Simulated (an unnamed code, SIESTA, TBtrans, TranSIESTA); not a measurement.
# Transport through two Cu(111) faces with their outer planes 4.4 Å apart

A study of how the conductance of two Cu(111) faces with their outer planes 4.4 Å apart changes with the level of theory. The current runs along the third cell vector; the first and last atoms are layers of the leads.

Calculated with SIESTA 5.4.2, TranSIESTA 5.4.2, TBtrans 5.4.2 and the unnamed code; PBE, numerical atomic orbitals (DZP), PseudoDojo norm-conserving files converted to PSML; other levels are named step by step, in the first sound run; inputs show where later runs differ.

Report form: the programs' logs are mostly left out.

In doubt: a PseudoDojo file used here is known to give poor structures and forces (steps 2, 3, 4, 6, 7, 8), which bears on pressures, cells, forces and phonons.

**1. The starting structure**

The cell holds 12 atoms: 12 Cu. Cell: a = 2.574 Å, b = 2.574 Å, c = 27.517 Å, α = 90.0°, β = 90.0°, γ = 60.0°. Regions: left electrode layer, 3 atoms (3 Cu); scattering region, 6 atoms (6 Cu); right electrode layer, 3 atoms (3 Cu). The structure's axis is c.

Structure file:

```xyz
12
Lattice="2.5739 0.0000 0.0000 1.2869 2.2290 0.0000 0.0000 0.0000 27.5171" Properties=species:S:1:pos:R:3 pbc="T T T"
Cu    0.0000    0.0000    1.0508
Cu    1.2869    0.7430    3.1523
Cu    2.5739    1.4860    5.2539
Cu    0.0000    0.0000    7.3554
Cu    1.2869    0.7430    9.4570
Cu    2.5739    1.4860   11.5586
Cu    0.0000    0.0000   15.9586
Cu    1.2869    0.7430   18.0601
Cu    2.5739    1.4860   20.1617
Cu    0.0000    0.0000   22.2632
Cu    1.2869    0.7430   24.3648
Cu    2.5739    1.4860   26.4663
```

**2. One principal layer of the lead**

First the electrode alone: a periodic run of one principal layer, saved for the self-energies. Its Fermi level is the reference for all that follows.

ELEC.fdf

```
SystemLabel ELEC
NumberOfAtoms 3
NumberOfSpecies 1
%block ChemicalSpeciesLabel
  1 29 Cu
%endblock ChemicalSpeciesLabel
LatticeConstant 1.0 Ang
%block LatticeVectors
  2.573869 0.000000 0.000000
  1.286934 2.229036 0.000000
  0.000000 0.000000 6.304665
%endblock LatticeVectors
AtomicCoordinatesFormat Ang
%block AtomicCoordinatesAndAtomicSpecies
  0.000000 0.000000 1.050777 1
  1.286934 0.743012 3.152332 1
  2.573869 1.486024 5.253887 1
%endblock AtomicCoordinatesAndAtomicSpecies
XC.Functional GGA
XC.Authors PBE
PAO.BasisSize DZP
PAO.EnergyShift 0.01 Ry
PAO.SplitNorm 0.15
Mesh.Cutoff 300 Ry
ElectronicTemperature 300 K
Spin non-polarized
MaxSCFIterations 200
SCF.MustConverge true
SCF.DM.Tolerance 0.0001
SCF.H.Tolerance 0.001 eV
SCF.Mixer.Method Pulay
SCF.Mixer.Weight 0.05
SCF.Mixer.History 10
WriteMullikenPop 1
%block kgrid.MonkhorstPack
  10 0 0 0.0
  0 10 0 0.0
  0 0 16 0.0
%endblock kgrid.MonkhorstPack
Diag.ParallelOverK true
TS.HS.Save true
TS.DE.Save true
```

Launch:

```console
$ OMP_NUM_THREADS=1 mpirun -n 4 siesta ELEC.fdf > dzp.lead.out
```

This step gave:

```
free energy                                    : -15474.9949 eV
Fermi energy                                   : -1.013 eV
orbitals                                       : 57
largest coupling past the next principal layer : 0 eV
```

SIESTA lists orbital radii in bohr. The longest on the lead's atoms, 6.29 bohr, is 3.33 Å, so two such orbitals overlap up to 6.66 Å; the nearest atoms of layers two apart are 8.54 Å apart. The projectors of the pseudopotentials let the Hamiltonian reach a little farther than the overlap.

A principal layer may touch only the next one. The stored Hamiltonian has no element past the next layer.

**3. The junction at zero bias, case PBE, DZP**

This step: PBE, numerical atomic orbitals (DZP), PseudoDojo norm-conserving files converted to PSML; open system by non-equilibrium Green functions (TranSIESTA 5.4.2).

Now the junction itself. A periodic cycle gives a start, then the density is found from Green functions with open boundaries, summed on a complex contour that starts below the deepest valence shell.

DEV.fdf

```
SystemLabel DEV
NumberOfAtoms 12
NumberOfSpecies 1
%block ChemicalSpeciesLabel
  1 29 Cu
%endblock ChemicalSpeciesLabel
LatticeConstant 1.0 Ang
%block LatticeVectors
  2.573869 0.000000 0.000000
  1.286934 2.229036 0.000000
  0.000000 0.000000 27.517105
%endblock LatticeVectors
AtomicCoordinatesFormat Ang
%block AtomicCoordinatesAndAtomicSpecies
  0.000000 0.000000 1.050777 1
  1.286934 0.743012 3.152332 1
  2.573869 1.486024 5.253887 1
  0.000000 0.000000 7.355442 1
  1.286934 0.743012 9.456997 1
  2.573869 1.486024 11.558552 1
  0.000000 0.000000 15.958552 1
  1.286934 0.743012 18.060107 1
  2.573869 1.486024 20.161662 1
  0.000000 0.000000 22.263217 1
  1.286934 0.743012 24.364772 1
  2.573869 1.486024 26.466327 1
%endblock AtomicCoordinatesAndAtomicSpecies
XC.Functional GGA
XC.Authors PBE
PAO.BasisSize DZP
PAO.EnergyShift 0.01 Ry
PAO.SplitNorm 0.15
Mesh.Cutoff 300 Ry
ElectronicTemperature 300 K
Spin non-polarized
MaxSCFIterations 200
SCF.MustConverge true
SCF.DM.Tolerance 0.002
SCF.H.Tolerance 0.03 eV
TS.SCF.DM.Tolerance 0.0001
TS.SCF.H.Tolerance 2.205e-04 Ry
SCF.Mixer.Method Pulay
SCF.Mixer.Weight 0.05
SCF.Mixer.History 10
WriteMullikenPop 1
%block kgrid.MonkhorstPack
  10 0 0 0.0
  0 10 0 0.0
  0 0 2 0.0
%endblock kgrid.MonkhorstPack
%block TS.Elecs
  Left
  Right
%endblock TS.Elecs
%block TS.Elec.Left
  HS ELEC.TSHS
  DM-init bulk
  chemical-potential Left
  semi-inf-direction -A3
  electrode-position 1
  bulk true
  Eta 0.0001 eV
  Out-of-core true
  tbt.Out-of-core false
%endblock TS.Elec.Left
%block TS.Elec.Right
  HS ELEC.TSHS
  DM-init bulk
  chemical-potential Right
  semi-inf-direction +A3
  electrode-position end -1
  bulk true
  Eta 0.0001 eV
  Out-of-core true
  tbt.Out-of-core false
%endblock TS.Elec.Right
%block TS.ChemPots
  Left
  Right
%endblock TS.ChemPots
%block TS.ChemPot.Left
  mu V/2
  contour.eq
    begin
      C-Left
      T-Left
    end
%endblock TS.ChemPot.Left
%block TS.Contour.C-Left
  part circle
  from -130.0 eV + V/2 to -10 kT + V/2
  points 40
  method g-legendre
%endblock TS.Contour.C-Left
%block TS.Contour.T-Left
  part tail
  from prev to inf
  points 10
  method g-fermi
%endblock TS.Contour.T-Left
%block TS.ChemPot.Right
  mu -V/2
  contour.eq
    begin
      C-Right
      T-Right
    end
%endblock TS.ChemPot.Right
%block TS.Contour.C-Right
  part circle
  from -130.0 eV - V/2 to -10 kT - V/2
  points 40
  method g-legendre
%endblock TS.Contour.C-Right
%block TS.Contour.T-Right
  part tail
  from prev to inf
  points 10
  method g-fermi
%endblock TS.Contour.T-Right
TS.Elecs.Neglect.Principal true
TS.Contours.Eq.Pole 2.5 eV
%block TS.Contours.nEq
  neq
%endblock TS.Contours.nEq
%block TS.Contour.nEq.neq
  part line
  from -|V|/2 - 5 kT to |V|/2 + 5 kT
  delta 0.02 eV
  method mid-rule
%endblock TS.Contour.nEq.neq
Diag.ParallelOverK true
SaveElectrostaticPotential true
DM.UseSaveDM true
SolutionMethod transiesta
TS.Voltage 0 eV
TS.SCF.dQ.Converge false
TS.Contours.nEq.Eta 0.005 eV
```

Launch:

```console
$ OMP_NUM_THREADS=1 mpirun -n 4 siesta DEV.fdf > dzp.scf0.out
```

Numbers from this step:

| Quantity | Value |
| --- | --- |
| orbitals | 228 |
| excess charge of the open region | -0.00253 e |

The open region is not held to a fixed charge; it ends 0.0025 electron under neutrality, which is small.

**4. T(E) at 0 V, case PBE, DZP**

This step: PBE, numerical atomic orbitals (DZP), PseudoDojo norm-conserving files converted to PSML; open system by non-equilibrium Green functions (TBtrans 5.4.2).

T(E) comes from the Green function of the saved Hamiltonian with both leads attached, energy by energy.

TBT.fdf

```
TS.Voltage 0 eV
%block TBT.k
  20 0 0 0.0
  0 20 0 0.0
  0 0 1 0.0
%endblock TBT.k
%block TBT.Contour.line
  from -1.02 eV to 1.02 eV
  delta 0.04 eV
  method mid-rule
%endblock TBT.Contour.line
TBT.T.Bulk true
TBT.DOS.Gf true
TBT.T.Eig 0
TBT.Elecs.Eta 0.0001 eV
%include DEV.fdf
```

Launch:

```console
$ OMP_NUM_THREADS=1 mpirun -n 4 tbtrans TBT.fdf > dzp.tbt0.out
```

This step gave:

```yaml
transmission_at_the_fermi_level: 0.1114
open_channels_of_the_lead: 0.8022
conductance: 0.1126 G₀
conductance_per_area: 1.52e14 S/m²
```

One spin. The transmission by energy, zero at the Fermi level:

| energy (eV) | transmission |
| --- | --- |
| -1.000 | 0.0712 |
| -0.920 | 0.0743 |
| -0.800 | 0.0807 |
| -0.720 | 0.0854 |
| -0.600 | 0.0924 |
| -0.520 | 0.0862 |
| -0.440 | 0.0912 |
| -0.320 | 0.0997 |
| -0.240 | 0.106 |
| -0.160 | 0.113 |
| -0.080 | 0.119 |
| -0.040 | 0.108 |
| 0.000 | 0.111 |
| 0.040 | 0.115 |
| 0.080 | 0.118 |
| 0.160 | 0.109 |
| 0.240 | 0.115 |
| 0.320 | 0.122 |
| 0.440 | 0.134 |
| 0.520 | 0.141 |
| 0.560 | 0.143 |
| 0.600 | 0.141 |
| 0.720 | 0.128 |
| 0.800 | 0.135 |
| 0.880 | 0.139 |
| 0.920 | 0.134 |
| 1.000 | 0.138 |

At the mean Fermi level; k in fractions of b1, b2. Transmission by k, the first 40 of 202 rows:

| k1 | k2 | weight | t |
| --- | --- | --- | --- |
| -0.45 | -1.98e-17 | 0.005 | 0.01493 |
| -0.4 | 3.68e-18 | 0.005 | 0.04346 |
| -0.35 | -1.00e-17 | 0.005 | 0.07038 |
| -0.3 | -6.07e-18 | 0.005 | 0.1087 |
| -0.25 | -3.05e-18 | 0.005 | 0.1708 |
| -0.2 | 1.84e-18 | 0.005 | 0.2803 |
| -0.15 | -3.04e-18 | 0.005 | 0.4934 |
| -0.1 | 9.21e-19 | 0.005 | 0.9555 |
| -0.05 | 4.61e-19 | 0.005 | 3.11e-9 |
| 0 | 0 | 0.0025 | 2.95e-9 |
| 0.5 | 6.10e-18 | 0.0025 | 0.01108 |
| -0.45 | 0.05 | 0.005 | 0.01094 |
| -0.4 | 0.05 | 0.005 | 0.02758 |
| -0.35 | 0.05 | 0.005 | 0.05448 |
| -0.3 | 0.05 | 0.005 | 0.08487 |
| -0.25 | 0.05 | 0.005 | 0.1308 |
| -0.2 | 0.05 | 0.005 | 0.2078 |
| -0.15 | 0.05 | 0.005 | 0.346 |
| -0.1 | 0.05 | 0.005 | 0.6168 |
| -0.05 | 0.05 | 0.005 | 2.08e-7 |
| 0 | 0.05 | 0.005 | 3.11e-9 |
| 0.05 | 0.05 | 0.005 | 3.11e-9 |
| 0.1 | 0.05 | 0.005 | 2.08e-7 |
| 0.15 | 0.05 | 0.005 | 0.6168 |
| 0.2 | 0.05 | 0.005 | 0.346 |
| 0.25 | 0.05 | 0.005 | 0.2078 |
| 0.3 | 0.05 | 0.005 | 0.1308 |
| 0.35 | 0.05 | 0.005 | 0.08487 |
| 0.4 | 0.05 | 0.005 | 0.05449 |
| 0.45 | 0.05 | 0.005 | 0.02757 |
| 0.5 | 0.05 | 0.005 | 0.01093 |
| -0.45 | 0.1 | 0.005 | 7.23e-4 |
| -0.4 | 0.1 | 0.005 | 0.0107 |
| -0.35 | 0.1 | 0.005 | 0.03544 |
| -0.3 | 0.1 | 0.005 | 0.06319 |
| -0.25 | 0.1 | 0.005 | 0.09591 |
| -0.2 | 0.1 | 0.005 | 0.1466 |
| -0.15 | 0.1 | 0.005 | 0.2307 |
| -0.1 | 0.1 | 0.005 | 0.3738 |
| -0.05 | 0.1 | 0.005 | 0.6168 |

Mulliken DOS an atom, one spin over height of the atomic layer and energy from the Fermi level.

Values in states/eV, 22 rows by 6 columns, each cell a mean:
```
0.116 0.132 0.166 0.166 0.131 0.116
0.137 0.146 0.171 0.171 0.145 0.137
0.162 0.155 0.171 0.171 0.155 0.162
0.186 0.153 0.165 0.165 0.153 0.186
0.167 0.132 0.163 0.163 0.132 0.167
0.124 0.111 0.158 0.158 0.111 0.124
0.110 0.106 0.156 0.156 0.106 0.110
0.105 0.109 0.157 0.157 0.109 0.105
0.107 0.118 0.161 0.161 0.118 0.107
0.116 0.133 0.172 0.172 0.133 0.116
0.130 0.151 0.179 0.179 0.151 0.130
0.157 0.172 0.187 0.187 0.172 0.157
0.208 0.190 0.189 0.189 0.190 0.208
0.222 0.167 0.172 0.172 0.167 0.222
0.149 0.122 0.156 0.156 0.122 0.149
0.131 0.116 0.155 0.155 0.116 0.131
0.127 0.122 0.162 0.162 0.122 0.127
0.131 0.139 0.181 0.181 0.139 0.131
0.144 0.171 0.197 0.197 0.171 0.144
0.231 0.230 0.214 0.214 0.230 0.231
0.253 0.192 0.205 0.205 0.192 0.253
0.166 0.140 0.170 0.170 0.140 0.166
```
Columns: height of the atomic layer (Å) from 7.36 to 20.2 (not evenly spaced); rows upwards: energy from the Fermi level (eV) from -1 to 1.

One spin. Table of open channels of the lead by energy, zero at the Fermi level:

| energy (eV) | open channels of the lead |
| --- | --- |
| -1.000 | 0.617 |
| -0.960 | 0.652 |
| -0.880 | 0.682 |
| -0.840 | 0.682 |
| -0.800 | 0.682 |
| -0.720 | 0.712 |
| -0.680 | 0.712 |
| -0.640 | 0.712 |
| -0.560 | 0.712 |
| -0.520 | 0.697 |
| -0.440 | 0.727 |
| -0.400 | 0.727 |
| -0.360 | 0.727 |
| -0.280 | 0.787 |
| -0.240 | 0.802 |
| -0.200 | 0.802 |
| -0.120 | 0.802 |
| -0.080 | 0.802 |
| -0.040 | 0.802 |
| 0.000 | 0.802 |
| 0.040 | 0.802 |
| 0.080 | 0.802 |
| 0.120 | 0.802 |
| 0.200 | 0.787 |
| 0.240 | 0.787 |
| 0.280 | 0.787 |
| 0.360 | 0.787 |
| 0.400 | 0.787 |
| 0.440 | 0.817 |
| 0.520 | 0.817 |
| 0.560 | 0.817 |
| 0.640 | 0.847 |
| 0.680 | 0.847 |
| 0.720 | 0.847 |
| 0.800 | 0.847 |
| 0.840 | 0.847 |
| 0.880 | 0.847 |
| 0.960 | 0.832 |
| 1.000 | 0.832 |

One spin; device region. Density of states, device against energy, zero at the Fermi level; read off at these points:

| energy (eV) | density of states, device (states/eV) |
| --- | --- |
| -1.000 | 0.902 |
| -0.920 | 1.29 |
| -0.840 | 1.51 |
| -0.800 | 1.43 |
| -0.720 | 1.08 |
| -0.600 | 0.894 |
| -0.520 | 0.805 |
| -0.440 | 0.810 |
| -0.320 | 0.861 |
| -0.240 | 1.13 |
| -0.200 | 1.21 |
| -0.160 | 1.20 |
| -0.040 | 1.00 |
| 0.000 | 0.959 |
| 0.040 | 0.921 |
| 0.160 | 0.805 |
| 0.240 | 0.770 |
| 0.320 | 0.742 |
| 0.440 | 0.763 |
| 0.520 | 0.789 |
| 0.600 | 0.955 |
| 0.680 | 1.01 |
| 0.720 | 1.01 |
| 0.800 | 0.967 |
| 0.920 | 0.872 |
| 1.000 | 0.808 |

The conductance is 0.113 G0. By hand: With G0 = 2e²/h = 77.48 µS, G = 0.113 × 77.48 µS = 8.72 µS, a resistance of 115 kΩ a cell. Per area that is a resistance of 0.00658 Ω µm², or 5.65 fΩ m² once the contact resistance of the lead's 0.8022 channels (thermal mean) is taken off.

**5. The same cell by plane waves**

This step: PBE, plane waves with PAW; transmission by layers (unnamed code).

Plane waves have no basis tied to the atoms, so this run checks the orbital bases from outside. It uses PAW potentials and a periodic cell whose end atoms stand for the leads. Level: PBE, plane waves with PAW; transmission by layers.

input.yaml

```yaml
crystal:
  lattice:
    - [2.5738686835, 0.0, 0.0]
    - [1.2869343418, 2.2290356659, 0.0]
    - [0.0, 0.0, 27.5171047784]
  atoms:
    - { symbol: Cu, position: [0.0, 0.0, 0.0381863389] }
    - { symbol: Cu, position: [0.333333333, 0.333333333, 0.1145590168] }
    - { symbol: Cu, position: [0.666666667, 0.666666667, 0.1909316947] }
    - { symbol: Cu, position: [0.0, 0.0, 0.2673043726] }
    - { symbol: Cu, position: [0.333333333, 0.333333333, 0.3436770505] }
    - { symbol: Cu, position: [0.666666667, 0.666666667, 0.4200497284] }
    - { symbol: Cu, position: [0.0, 0.0, 0.5799502716] }
    - { symbol: Cu, position: [0.333333333, 0.333333333, 0.6563229495] }
    - { symbol: Cu, position: [0.666666667, 0.666666667, 0.7326956274] }
    - { symbol: Cu, position: [0.0, 0.0, 0.8090683053] }
    - { symbol: Cu, position: [0.333333333, 0.333333333, 0.8854409832] }
    - { symbol: Cu, position: [0.666666667, 0.666666667, 0.9618136611] }
kpoints:
  mp_grid: { grid: [10, 10, 1] }
hamiltonian:
  xc: pbe
scf:
  occupations: { method: fermi_dirac, width: 0.05 }
output:
  transmission: { leads: [[0, 3]], e_range: [-1.0, 1.0], de: 0.04, kmesh: [20, 20] }
  write_potential: true
  write_density: true
  volumetric_format: npy
```

Launch:

```console
$ dft run input.yaml --threads 4 --pin off --max-ram 8192MiB --backend cpu --events-out ev --progress --plain --runs-dir out
```

The job ended after 27 s (4 threads; peak memory 0.79 GiB).

Numbers from this step:

```
free energy                     : -79501.1337 eV
transmission at the Fermi level : 0.1006
```

One spin. The transmission by energy, zero at the Fermi level:

| energy (eV) | transmission |
| --- | --- |
| -1.000 | 0.0647 |
| -0.960 | 0.0665 |
| -0.880 | 0.0694 |
| -0.840 | 0.0716 |
| -0.800 | 0.0733 |
| -0.720 | 0.0770 |
| -0.680 | 0.0797 |
| -0.640 | 0.0796 |
| -0.600 | 0.0840 |
| -0.560 | 0.0819 |
| -0.520 | 0.0778 |
| -0.440 | 0.0824 |
| -0.400 | 0.0848 |
| -0.360 | 0.0871 |
| -0.280 | 0.0932 |
| -0.240 | 0.0955 |
| -0.200 | 0.0996 |
| -0.120 | 0.106 |
| -0.080 | 0.109 |
| -0.040 | 0.0977 |
| 0.000 | 0.101 |
| 0.040 | 0.104 |
| 0.080 | 0.106 |
| 0.120 | 0.104 |
| 0.200 | 0.100 |
| 0.240 | 0.103 |
| 0.280 | 0.107 |
| 0.360 | 0.114 |
| 0.400 | 0.117 |
| 0.440 | 0.121 |
| 0.520 | 0.128 |
| 0.560 | 0.130 |
| 0.640 | 0.107 |
| 0.680 | 0.110 |
| 0.720 | 0.112 |
| 0.800 | 0.121 |
| 0.840 | 0.123 |
| 0.880 | 0.124 |
| 0.960 | 0.119 |
| 1.000 | 0.123 |

One spin. The open channels of the lead by energy, zero at the Fermi level:

energy (eV), open channels of the lead and a bar from the least value:
```
   -1.000      0.618 
   -0.920      0.652 ####
   -0.800      0.682 #######
   -0.720      0.713 ###########
   -0.600      0.713 ###########
   -0.520      0.698 #########
   -0.440      0.728 #############
   -0.320      0.728 #############
   -0.240      0.802 #####################
   -0.160      0.802 #####################
   -0.040      0.802 #####################
    0.000      0.802 #####################
    0.040      0.802 #####################
    0.160      0.728 #############
    0.240      0.787 ####################
    0.320      0.787 ####################
    0.440      0.818 #######################
    0.520      0.877 ##############################
    0.600      0.877 ##############################
    0.720      0.848 ###########################
    0.800      0.848 ###########################
    0.920      0.848 ###########################
    1.000      0.833 #########################
```

The transmission at the Fermi level is 0.101.

At the Fermi level the transmission is 0.101.

**6. The junction at zero bias, case basis SZP**

This step: PBE, numerical atomic orbitals (SZP), PseudoDojo norm-conserving files converted to PSML; open system by non-equilibrium Green functions (TranSIESTA 5.4.2).

Changed here: basis SZP. A smaller basis is cheaper as a rule and a larger one more complete; the conductance shows what that is worth. The electrode was run again at this level first.

Edit DEV.fdf of step 3 so:

```diff
@@ -29,3 +29,3 @@
 XC.Authors PBE
-PAO.BasisSize DZP
+PAO.BasisSize SZP
 PAO.EnergyShift 0.01 Ry
```

Launch:

```console
$ OMP_NUM_THREADS=1 mpirun -n 4 siesta DEV.fdf > szp.scf0.out
```

The open region is not held to a fixed charge; it ends 0.0048 electron under neutrality, which is small.

**7. Transmission at zero bias, case basis SZP**

This step: PBE, numerical atomic orbitals (SZP), PseudoDojo norm-conserving files converted to PSML; open system by non-equilibrium Green functions (TBtrans 5.4.2).

TBT.fdf is that of step 4.

Launch:

```console
$ OMP_NUM_THREADS=1 mpirun -n 4 tbtrans TBT.fdf > szp.tbt0.out
```

One spin. Table of transmission by energy, zero at the Fermi level:

| energy (eV) | transmission |
| --- | --- |
| -1.000 | 0.0695 |
| -0.920 | 0.0732 |
| -0.880 | 0.0752 |
| -0.800 | 0.0784 |
| -0.720 | 0.0829 |
| -0.640 | 0.0877 |
| -0.600 | 0.0903 |
| -0.520 | 0.0956 |
| -0.480 | 0.0977 |
| -0.440 | 0.0882 |
| -0.360 | 0.0935 |
| -0.320 | 0.0963 |
| -0.240 | 0.102 |
| -0.160 | 0.109 |
| -0.120 | 0.112 |
| -0.040 | 0.119 |
| 0.000 | 0.117 |
| 0.040 | 0.110 |
| 0.120 | 0.117 |
| 0.160 | 0.119 |
| 0.240 | 0.111 |
| 0.320 | 0.118 |
| 0.360 | 0.121 |
| 0.440 | 0.129 |
| 0.520 | 0.136 |
| 0.600 | 0.142 |
| 0.640 | 0.141 |
| 0.720 | 0.122 |
| 0.800 | 0.129 |
| 0.880 | 0.136 |
| 0.920 | 0.137 |
| 1.000 | 0.132 |

The conductance is 0.116 G0, 2.6 % over that of the case PBE, DZP. Per area that is a resistance of 0.00641 Ω µm², or 5.49 fΩ m² once the contact resistance of the lead's 0.8022 channels (thermal mean) is taken off.

**8. The junction at zero bias, case periodic cell**

This step: PBE, numerical atomic orbitals (DZP), PseudoDojo norm-conserving files converted to PSML; periodic run of the junction (SIESTA 5.4.2).

Changed here: periodic cell. A periodic run needs no contour and no self-energies in its cycle; at zero bias it agrees with the open one where the leads screen well.

Edit DEV.fdf of step 6 so:

```diff
@@ -29,3 +29,3 @@
 XC.Authors PBE
-PAO.BasisSize SZP
+PAO.BasisSize DZP
 PAO.EnergyShift 0.01 Ry
@@ -37,6 +37,4 @@
 SCF.MustConverge true
-SCF.DM.Tolerance 0.002
-SCF.H.Tolerance 0.03 eV
-TS.SCF.DM.Tolerance 0.0001
-TS.SCF.H.Tolerance 2.205e-04 Ry
+SCF.DM.Tolerance 0.0001
+SCF.H.Tolerance 0.001 eV
 SCF.Mixer.Method Pulay
@@ -134,5 +132,3 @@
 DM.UseSaveDM true
-SolutionMethod transiesta
-TS.Voltage 0 eV
-TS.SCF.dQ.Converge false
-TS.Contours.nEq.Eta 0.005 eV
+SolutionMethod diagon
+TS.HS.Save true
```

Launch:

```console
$ OMP_NUM_THREADS=1 mpirun -n 4 siesta DEV.fdf > periodic.scf0.out
```

Counted from each run's Fermi level, the end layer's on-site energies lie 0.0011 eV from those of the bulk electrode, a small step on average.

(Continued in part 2 of 2.)

[Logs are printed without paths, hosts, clocks, repeated set-up lines and the standing remarks that a program may print on its own settings, such as how far it seeks lower states.]

[Hosts, paths, dates, database ids (printed as entryN), source tags and the programs' standing remarks are cut or masked in the printed files.]
